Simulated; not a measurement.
Entries from a set of simulations; values are calculated unless marked as measured.

```cif
data_cd2c
_symmetry_space_group_name_H-M 'Fm-3m'
_symmetry_Int_Tables_number 225
_cell_length_a 5.7767
_cell_length_b 5.7767
_cell_length_c 5.7767
_cell_angle_alpha 90.000
_cell_angle_beta 90.000
_cell_angle_gamma 90.000
_cell_volume 192.77
loop_
_atom_site_label
_atom_site_type_symbol
_atom_site_symmetry_multiplicity
_atom_site_Wyckoff_symbol
_atom_site_fract_x
_atom_site_fract_y
_atom_site_fract_z
_atom_site_occupancy
C1 C 4 a 0.00000 0.00000 0.00000 1
Cd1 Cd 8 c 0.25000 0.75000 0.75000 1
_calc_subject 'Cd2C (model cell, started as antifluorite): phonons and vibrational spectra'
_calc_method 'DFT PBEsol, scalar-relativistic, plane waves, PAW'
_calc_program 'unnamed code'
_calc_settings_of_one_run 'cutoff 420 eV, 12×12×12 k-mesh, 4×4×4 q-mesh, Methfessel-Paxton occupations, smearing width 0.2 eV'
_calc_cost '2 runs, 5.9 min in all on 4 threads of AMD EPYC 9R14 (Zen 4), shared host (the runs of this entry)'
_calc_notes 'The structure was built from a prototype and need not be the compound’s stable phase. The program’s warnings: eigensolver not converged, phonon interpolation lacks quadrupole term and vibrations at or below zero. With no gap, or one that is small against the smearing, the frequencies hang on the k mesh and the smearing, most of all near Kohn anomalies. A phonon run warned that its eigensolver left some bands unconverged in a pass. The starting cell was built on a prototype and not taken from a measurement, so the phase need not exist. These are harmonic frequencies at zero temperature: anharmonic shifts, linewidths and thermal expansion are left out.'
_calc_space_group_within_0p01_a 'Fm-3m'
_calc_volume_per_atom '16.1 Å³'
_calc_electronic_character 'no gap on this mesh'
_calc_highest_optical_mode_at_the_zone_centre_no_lo_to_term '170 cm⁻¹'
_calc_lowest_optical_zone_centre_mode '143 cm⁻¹'
_calc_lowest_mode_on_the_q_mesh_acoustic_modes_at_gamma_apart '-35.6 cm⁻¹'
_calc_highest_frequency_on_the_path_or_at_a_solved_wavevector '378 cm⁻¹'
_calc_imaginary_modes_on_the_4x4x4_q_mesh 'yes'
```

[Logs are printed without paths, hosts, clocks, repeated set-up lines and the standing remarks that a program may print on its own settings, such as how far it seeks lower states.]

[Hosts, paths, dates, database ids (printed as entryN), source tags and the programs' standing remarks are cut or masked in the printed files.]
